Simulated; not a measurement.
# 1T-CdBr2 monolayer in a perpendicular field, part 2 of 2

What dipole does a perpendicular field induce in the 1T-CdBr2 monolayer, and does the gap follow? A positive field points along +c.

Plane-wave DFT, PBE-D3(BJ), built-in PAW.

So far, gap on the k-mesh (eV): step 2 (relaxation) 3.30.

## Step 3: Single point, field 0

A sawtooth potential applies the field, turning back in the middle of the vacuum. With the dipole correction the typed value is the field outside the slab. The induced dipole is small, so the SCF threshold is tight.

The cell differs from the one that the last finished run ended in (c 35.369 → 21.173 Å).

File input.yaml:

```yaml
crystal:
  lattice:
    - [3.9947561381, 0.0, 0.0]
    - [-1.9973780691, 3.4595602976, 0.0]
    - [0.0, 0.0, 21.1729556614]
  atoms:
    - { symbol: Br, position: [0.6666666667, 0.3333333333, 0.4250705543] }
    - { symbol: Cd, position: [0.0, 0.0, 0.5] }
    - { symbol: Br, position: [0.3333333333, 0.6666666667, 0.5749294457] }
kpoints:
  mp_grid: { grid: [12, 12, 1] }
  band_path:
    path: [[0, 0, 0], [0.5, 0, 0], [0.33333333, 0.33333333, 0], [0, 0, 0]]
    npoints: 16
hamiltonian:
  xc: pbe
  dispersion: d3bj
scf:
  occupations: { method: fermi_dirac, width: 0.02585 }
  convergence: { dr2_threshold: 1.0e-10 }
efield:
  axis: 3
  dipole_correction: true
  ramp_position: 0.97
  ramp_width: 0.06
  amplitude: 0
output:
  dos: { projected: true, e_range: [-6, 5] }
  write_potential: true
  write_density: true
  volumetric_format: npy
  elf: true
```

Launch:

```bash
$ dft run input.yaml --threads 2 --pin off --max-ram 3072MiB --backend cpu --events-out ev --progress --plain --runs-dir out
```

Numbers of over 12 decimals in the logs are rounded to 6 here.

Output:

```text
[...]
Crystal: 3 atoms, lattice volume = 292.612 Å³
Basis set: ecut = 420 eV, 5771 PW (Γ)
Bands: 21, of which v1, the nominal top of the filled ones, is band 17 counted from 1 (16 counted from 0)
Symmetry: 6 space group operations
k-points: 19 of 144 (time reversal used)
[...]
SCF iter   1: F=—  HF=-13824.071481 eV  |F-HF|=—  |Δ(HF+E_count)|=         —  Δρ=3.84e-4  dr2=3.98e-4  ethr=1.77e-3  p=0.000 e·Å  D=1.76e-14 V/Å  ΔV_dip=-0.00 eV  dr2_dipole=3.06e-10  V_vac-E_F(+/−)=5.49/5.49 eV  ⟨swp⟩=13.9  Hψ=2905  notcnv=0
efield: sawtooth ramp at fractional position 0.9700 (set: `efield.ramp_position`, or a place that a band, a saddle search or an elastic batch's reference lends), width 0.0600; the density the first Hamiltonian is built on has a dipole p = 0.000 e·Å; the dipole correction subtracts the counter field D = 1.76e-14 V/Å, which shifts the + side's vacuum level by -0.00 eV against the − side's; the planar-averaged density in the ramp window peaks in size at 8.4e-7 e/Å³
[...]
SCF iter   2: F=—  HF=-13824.072203 eV  |F-HF|=—  |Δ(HF+E_count)|=   7.22e-4  Δρ=1.87e-4  dr2=8.16e-5  ethr=1.17e-6  p=0.000 e·Å  D=4.91e-6 V/Å  ΔV_dip=-0.00 eV  dr2_dipole=9.42e-10  V_vac-E_F(+/−)=5.51/5.51 eV  ⟨swp⟩=3.3  Hψ=1158  notcnv=0
[...]
SCF iter   8: F=-13824.072480 eV  HF=-13824.072480 eV  |F-HF|=5.46e-11  |Δ(HF+E_count)|=   1.22e-9  Δρ=1.53e-7  dr2=7.05e-11  ethr=1.00e-12  p=0.000 e·Å  D=1.49e-7 V/Å  ΔV_dip=-0.00 eV  dr2_dipole=4.87e-13  V_vac-E_F(+/−)=5.53/5.53 eV  ⟨swp⟩=3.4  Hψ=1399  notcnv=0
SCF 1 converged in 8 iterations: F = -13824.072480 eV  dr2 = 7.05e-11
[...]
NSCF: frozen V_eff on 49 k-points
efield: sawtooth ramp at fractional position 0.9700 (kept from the solve that this one continues, or follows in the run), width 0.0600; the density the first Hamiltonian is built on has a dipole p = 0.000 e·Å; the dipole correction subtracts the counter field D = 1.49e-7 V/Å, which shifts the + side's vacuum level by -0.00 eV against the − side's; the planar-averaged density in the ramp window peaks in size at 3.4e-8 e/Å³
WARN: The output density's exchange-correlation potential varies sharply where the density is thin. Do not read a vacuum level from v_tot or v_xc, or from such a field of the output density. On a cell that repeats whose density bears no net charge and no dipole along the vacuum's axis use v_es (v_loc + v_h of the components); under efield.dipole_correction with no amplitude use v_es + v_field, which holds any externa [...]
SCF converged after 8 iterations
Free energy (F): -13824.072480 eV
[...]
Internal energy: -13824.072480 eV  (E = F + TS)
E sigma→0 (E₀):  -13824.072480 eV
Fermi energy:    -2.170291 eV
Dipole field:    D = -0.000001 V/Å  (p = -0.000001 e·Å, saw-weighted, corrected)
Work function:   Φ+ = 5.5293 eV   Φ− = 5.5293 eV
Levels:          The Fermi level and band energies are counted from a zero that moves with the ramp; work functions are not
[...]
--- Band table (eV; the first three rows and the last of 19) ---
  k-point 0: bands = [... 13 lower, -4.2443, -4.2443, -3.8468, -3.8468, -0.5513, 1.5379, 3.0606, 3.0749]
  k-point 1: bands = [... 13 lower, -4.4613, -4.3126, -4.0290, -3.8538, -0.3373, 1.8119, 3.0929, 3.1332]
  k-point 2: bands = [... 13 lower, -4.5274, -4.4892, -4.4117, -3.8770, 0.0931, 2.3323, 3.0841, 3.3463]
  k-point 18: bands = [... 13 lower, -5.9611, -5.6654, -4.2897, -4.2897, 0.5181, 3.5757, 3.5757, 5.2672]
```

Wall time 5.4 s (2 threads of Intel Xeon 6975P-C (Granite Rapids), shared host); peak memory 0.56 GiB; 10 s of CPU time.

This step gave:

| Property | Result |
| --- | --- |
| dipole along the normal | -1.01e-6 e·Å |
| gap along the path | 3.295 eV |
| smallest direct gap along the path | 3.295 eV |
| ionisation energy, upper face | 7.206 eV |
| electron affinity, upper face | 3.910 eV |
| gap, the smaller of path and mesh | 3.295 eV |

Running mean over a fixed 2.8 Å (it still follows the layers) of the planar mean; the ramp of the sawtooth is left out. The electron's electrostatic potential energy less the Fermi level by z:

z (Å), electron's electrostatic potential energy less the Fermi level (eV) and a bar from the least value:
```
      3.0       5.53 ##############################
      3.5       5.53 ##############################
      4.0       5.53 ##############################
      4.5       5.53 ##############################
      5.0       5.53 ##############################
      5.5       5.52 ##############################
      6.0       5.50 ##############################
      6.5       5.39 ##############################
      7.0       4.83 ############################
      7.5       3.01 ######################
      8.0       0.72 ################
      8.5      -0.92 ###########
      9.0      -2.46 ######
      9.5      -4.01 #
     10.0      -4.51 
     10.5      -4.12 #
     11.0      -4.35 
     11.5      -4.38 
     12.0      -3.04 ####
     12.5      -1.42 #########
     13.0       0.07 ##############
     13.5       2.19 ####################
     14.0       4.34 ##########################
     14.5       5.29 #############################
     15.0       5.48 ##############################
     15.5       5.52 ##############################
     16.0       5.53 ##############################
     16.5       5.53 ##############################
     17.0       5.53 ##############################
     17.5       5.53 ##############################
     18.0       5.53 ##############################
```

The density of states has structure finer than the step of the table below, so its rows give means over 0.25 eV, whole bins alone (the curve runs from -6 to 3.59 eV). Peaks (eV: height): -4.980: 17.3, -4.700: 6.67, -3.050: 8.55, -2.110: 21.2, -2.000: 13.6, -1.920: 8.30, 2.630: 7.88.

Table of density of states by energy, zero at the Fermi level of the run, which the smearing sets inside the gap; means over each step:

```tsv
energy (eV)	density of states (states/eV a cell)
-5.25	0
-5.00	5.62
-4.75	2.94
-4.50	0
-4.25	1.45
-4.00	2.47
-3.75	1.73
-3.50	2.04
-3.25	3.25
-3.00	5.65
-2.75	3.00
-2.50	2.79
-2.25	5.32
-2.00	8.94
-1.75	3.75
-1.50	0
-1.25	0
-1.00	0
-0.75	0
-0.50	0
-0.25	0
0.00	0
0.25	0
0.50	0
0.75	0
1.00	0
1.25	0
1.50	0.00115
1.75	0.214
2.00	0.382
2.25	2.06
2.50	4.28
2.75	0.860
3.00	0
```

Projected DOS per atom over height of the atomic layer and energy from the Fermi level. Layers: Br Cd Br from below.

Ten even steps from '_' (0.00 states/eV) to '@' (2.84 states/eV), each cell a mean:
```
______
______
::**::
__::__
______
______
______
______
______
______
______
______
@@__@@
%%__%%
++__++
##__##
--__--
--__--
______
++==++
______
______
```
Columns: height of the atomic layer (Å) from 9 to 12.2; rows upwards: energy from the Fermi level (eV) from -5.96 to 3.58.

The electronic bands at the labelled points (eV, zero at the Fermi level of the run, which the smearing sets inside the gap):

```tsv
point	band 14	band 15	band 16	band 17	band 18	band 19	band 20	band 21
Γ	-2.07	-2.07	-1.68	-1.68	1.62	3.71	5.23	5.25
halfway	-2.72	-2.54	-2.18	-1.74	2.51	4.52	5.73	5.85
M	-3.05	-2.96	-1.99	-1.82	2.09	4.44	6.40	6.42
halfway	-3.38	-3.12	-2.11	-1.99	2.45	5.10	6.19	6.74
K	-3.79	-3.50	-2.12	-2.12	2.69	5.75	5.75	7.44
halfway	-3.19	-2.50	-2.11	-1.97	2.66	5.13	5.39	6.13
Γ	-2.07	-2.07	-1.68	-1.68	1.62	3.71	5.23	5.25
```

The electronic bands as a text plot (rows in eV, shown from -5.1 to 5.2 only):

```
    5.0 |++    +                  +++              +++++++++   ++
    4.6 |      +++++++++++++++++++                       +++
    4.2 |   +++                                             +
    3.7 |+++                                                 ++++
    3.3 |
    2.9 |                              ++++++    +++
    2.4 |       +++++++++        ++++++      ++++   ++++++
    2.0 |   ++++         ++++++++                         +++
    1.6 |+++                                                 ++++
    1.2 |
    0.7 |
    0.3 |
   -0.1 |
   -0.6 |
   -1.0 |
   -1.4 |
   -1.9 |*******************************  ***********************
   -2.3 |*************             ******************************
   -2.7 |    *** ***********                    ****   *****
   -3.2 |       ***   *****************     ****   ****
   -3.6 |          ***             *******************
   -4.0 |             ****        ******* *******
   -4.4 |                 ********
   -4.9 |********************************************************
         Γ                   M           K                      Γ
```

Electrostatic potential energy in the ca plane at fractional y = 0.000, with atoms of Cd within 0.2 Å of it. With pseudopotentials it is smooth inside the atoms' cores, unlike the true potential.

Values in eV, 6 rows by 16 columns, each cell a mean:
```
  3   3   3   3   3   3   3  -1 -20 -19  -1   3   3   3   3   3
  3   3   3   3   3   3   2   0  -6  -6   0   2   3   3   3   3
  3   3   3   3   3   3   2  -2   0   0  -2   2   3   3   3   3
  3   3   3   3   3   3   2  -1   0   0  -1   2   3   3   3   3
  3   3   3   3   3   3   3   0 -11 -11   0   3   3   3   3   3
  3   3   3   3   3   3   3  -2 -21 -21  -1   3   3   3   3   3
```
Columns run along c (16.0 Å, from fractional 0.08 to 0.84 of the cell; values clipped at the 3rd and 97th percentile), rows up along a (4.0 Å). Atoms in or near the plane, at fractional coordinates: Cd at (0.50, 0.00).

Valence density in the ca plane at fractional y = 0.000, with atoms of Cd within 0.2 Å of it. It is the smooth field of the valence electrons, not physical close to the nuclei.

Ten steps, logarithmic in the rise over the least value, from '0' (0 e/Å³) to '9' (23 e/Å³), each cell a mean:
```
00000000000000000000014798520000000000000000
00000000000000000000012465310000000000000000
00000000000000000000111121111000000000000000
00000000000000000001111000111110000000000000
00000000000000000011111000111110000000000000
00000000000000000011111000111110000000000000
00000000000000000001111111111100000000000000
00000000000000000000011233210000000000000000
00000000000000000000013687410000000000000000
00000000000000000000014899620000000000000000
```
Columns run along c (16.0 Å, from fractional 0.08 to 0.84 of the cell), rows up along a (4.0 Å). Atoms in or near the plane, at fractional coordinates: Cd at (0.50, 0.00).

ELF in the ca plane at fractional y = 0.000, with atoms of Cd within 0.2 Å of it. It is the smooth field of the valence electrons, not physical close to the nuclei.

Values, 6 rows by 16 columns, each cell a mean:
```
0.00 0.00 0.00 0.00 0.00 0.00 0.03 0.10 0.45 0.43 0.10 0.03 0.00 0.00 0.00 0.00
0.00 0.00 0.00 0.00 0.00 0.04 0.29 0.40 0.18 0.18 0.41 0.28 0.04 0.00 0.00 0.00
0.00 0.00 0.00 0.00 0.01 0.14 0.59 0.73 0.27 0.29 0.74 0.58 0.13 0.01 0.00 0.00
0.00 0.00 0.00 0.00 0.00 0.11 0.54 0.68 0.23 0.24 0.69 0.53 0.11 0.00 0.00 0.00
0.00 0.00 0.00 0.00 0.00 0.02 0.18 0.26 0.23 0.22 0.26 0.17 0.02 0.00 0.00 0.00
0.00 0.00 0.00 0.00 0.00 0.00 0.01 0.09 0.53 0.52 0.09 0.01 0.00 0.00 0.00 0.00
```
Columns run along c (16.0 Å, from fractional 0.08 to 0.84 of the cell), rows up along a (4.0 Å). Atoms in or near the plane, at fractional coordinates: Cd at (0.50, 0.00).

The gap is 3.30 eV, with the valence edge 7.21 eV and the conduction edge 3.91 eV under the upper vacuum level.

## Step 4: Single point, field 0.1 V/Å

input.yaml: that of step 3 with these lines changed.

```diff
@@ -25,5 +25,4 @@
   ramp_width: 0.06
-  amplitude: 0
+  amplitude: 0.1
 output:
-  dos: { projected: true, e_range: [-6, 5] }
   write_potential: true
@@ -31,2 +30 @@
   volumetric_format: npy
-  elf: true
```

Output:

```text
[...]
Crystal: 3 atoms, lattice volume = 292.612 Å³
Basis set: ecut = 420 eV, 5771 PW (Γ)
Bands: 21, of which v1, the nominal top of the filled ones, is band 17 counted from 1 (16 counted from 0)
Symmetry: 6 space group operations
k-points: 19 of 144 (time reversal used)
[...]
--- Band table (eV; the first three rows and the last of 19) ---
  k-point 0: bands = [... 13 lower, -4.2461, -4.2461, -3.8458, -3.8458, -0.5523, 1.5367, 2.7684, 3.3161]
  k-point 1: bands = [... 13 lower, -4.4624, -4.3142, -4.0281, -3.8530, -0.3383, 1.8099, 2.8294, 3.3525]
  k-point 2: bands = [... 13 lower, -4.5277, -4.4904, -4.4109, -3.8765, 0.0923, 2.3255, 2.9752, 3.3707]
  k-point 18: bands = [... 13 lower, -5.9560, -5.6654, -4.2995, -4.2802, 0.5176, 3.5711, 3.5780, 5.2623]
[key lines of the parts left out:]
SCF converged after 10 iterations
Free energy (F): -13824.074255 eV
Fermi energy:    -2.170419 eV
Dipole field:    D = 0.021952 V/Å  (p = 0.035498 e·Å, saw-weighted, corrected)
```

Run time: 5.5 s. Hardware: 2 threads; peak memory 0.52 GiB.

The dipole is 0.0355 e·Å, and the gap 3.293 eV.

## Step 5: Single point, field -0.1 V/Å

input.yaml: that of step 4 with these lines changed.

```diff
@@ -25,3 +25,3 @@
   ramp_width: 0.06
-  amplitude: 0.1
+  amplitude: -0.1
 output:
```

Output:

```text
[...]
Crystal: 3 atoms, lattice volume = 292.612 Å³
Basis set: ecut = 420 eV, 5771 PW (Γ)
Bands: 21, of which v1, the nominal top of the filled ones, is band 17 counted from 1 (16 counted from 0)
Symmetry: 6 space group operations
k-points: 19 of 144 (time reversal used)
[...]
--- Band table (eV; the first three rows and the last of 19) ---
  k-point 0: bands = [... 13 lower, -4.2461, -4.2461, -3.8458, -3.8458, -0.5523, 1.5367, 2.7684, 3.3161]
  k-point 1: bands = [... 13 lower, -4.4624, -4.3142, -4.0281, -3.8530, -0.3383, 1.8099, 2.8294, 3.3525]
  k-point 2: bands = [... 13 lower, -4.5277, -4.4904, -4.4109, -3.8765, 0.0923, 2.3255, 2.9752, 3.3707]
  k-point 18: bands = [... 13 lower, -5.9560, -5.6654, -4.2995, -4.2802, 0.5176, 3.5711, 3.5780, 5.2623]
[key lines of the parts left out:]
SCF converged after 10 iterations
Free energy (F): -13824.074255 eV
Fermi energy:    -2.170419 eV
Dipole field:    D = -0.021952 V/Å  (p = -0.035498 e·Å, saw-weighted, corrected)
```

It took 5.4 s on 2 threads; peak memory 0.52 GiB; 11 s of CPU time.

The dipole is -0.0355 e·Å, and the gap 3.293 eV.

## Step 6: Response, atoms held

This step: plane-wave DFT, PBE-D3(BJ), built-in PAW; response to a field along the normal, atoms held.

The dipoles give the slope, and the difference of two potentials shows where the field is screened.

Numbers from this step:

- equivalent conductor thickness p/(ε₀AE): 4.648 Å
- distance between the outer atoms: 3.173 Å

Table of dipole of the cell by applied field:

```tsv
applied field (V/Å)	dipole of the cell (e·Å)
-0.1000	-0.0355
0.0000	-1.0e-6
0.1000	0.0355
```

Local field over the applied field, running mean. From the potentials at -0.1 and 0.1 V/Å; running mean over 2.5 Å. Local field over applied field against z:

z (Å), local field over applied field and a bar from the least value:
```
      4.5      0.999 ##############################
      5.0      0.998 ##############################
      5.5      0.993 ##############################
      6.0      0.977 #############################
      6.5      0.934 ############################
      7.0      0.841 ########################
      7.5      0.696 ###################
      8.0      0.528 #############
      8.5      0.365 #######
      9.0      0.241 ###
      9.5      0.180 #
     10.0      0.165 
     10.5      0.161 
     11.0      0.164 
     11.5      0.172 
     12.0      0.213 ##
     12.5      0.316 ######
     13.0      0.470 ###########
     13.5      0.639 #################
     14.0      0.795 #######################
     14.5      0.909 ###########################
     15.0      0.967 #############################
     15.5      0.989 ##############################
     16.0      0.997 ##############################
     16.5      0.999 ##############################
     17.0      1.000 ##############################
```

Electrons, planar mean, per unit field. The induced electron density by z:

```tsv
z (Å)	induced electron density (e/Å³ per V/Å)
4.5	2.3e-6
5.0	8.2e-6
5.5	3.0e-5
6.0	9.9e-5
6.5	3.1e-4
7.0	8.8e-4
7.5	0.00215
8.0	0.00347
8.5	0.00214
9.0	7.9e-4
9.5	-1.4e-4
10.0	-0.00104
10.5	-2.2e-4
11.0	8.7e-4
11.5	6.6e-4
12.0	-5.5e-4
12.5	-0.00146
13.0	-0.00336
13.5	-0.00272
14.0	-0.00123
14.5	-4.5e-4
15.0	-1.5e-4
15.5	-4.5e-5
16.0	-1.3e-5
16.5	-3.6e-6
17.0	-9.6e-7
```

The smaller of the gaps on the path and on the k-mesh, counted as 0 under 0.03 eV; in a wide-gap layer a fall can come from a state in the tilted vacuum. The gap stays at 3.29 eV for applied field from -0.1 to 0.1 V/Å.

By hand: between -0.1 and 0.1 V/Å the dipole changes by 0.07100 e·Å, a slope of 0.3550 e·Å²/V. A perfect conductor of thickness t has p = ε₀AEt, so t = 180.95 × 0.3550 / 13.820 = 4.65 Å (e/ε₀ = 180.95 V·Å, A in Å²).

The induced dipole is that of a conductor 4.65 Å thick.

## Step 7: What came out

| Property | Result |
| --- | --- |
| gap without field | 3.30 eV |
| ionisation energy, upper face | 7.21 eV |
| electron affinity, upper face | 3.91 eV |
| equivalent conductor thickness, atoms held | 4.65 Å |

What this shows: The induced dipole equals that of a perfect conductor 4.65 Å thick, while the outer atoms lie 3.17 Å apart; an out-of-plane ε follows only once a thickness t is chosen, by 1 − 1/ε = 4.65 Å / t. The gap stays within 0.01 eV of 3.30 eV over the fields run, up to 0.1 V/Å in size. Semilocal functionals give gaps that are too small, and excitons are not included. Spin-orbit coupling is left out, which matters for the bands of elements this heavy.

[Logs are printed without paths, hosts, clocks, repeated set-up lines and the standing remarks that a program may print on its own settings, such as how far it seeks lower states.]

[Hosts, paths, dates, database ids (printed as entryN), source tags and the programs' standing remarks are cut or masked in the printed files.]

[Maps of the electrostatic potential energy from the program leave out the sawtooth potential of an applied field or a dipole correction, so their vacuum need not be flat; planar profiles and work functions include it.]

[The density of states shown here was stored with 400 of the rows of the run's finer table, so its peaks can read low, often by over a quarter, or be missed, and its means over a window can be off by a tenth or more.]
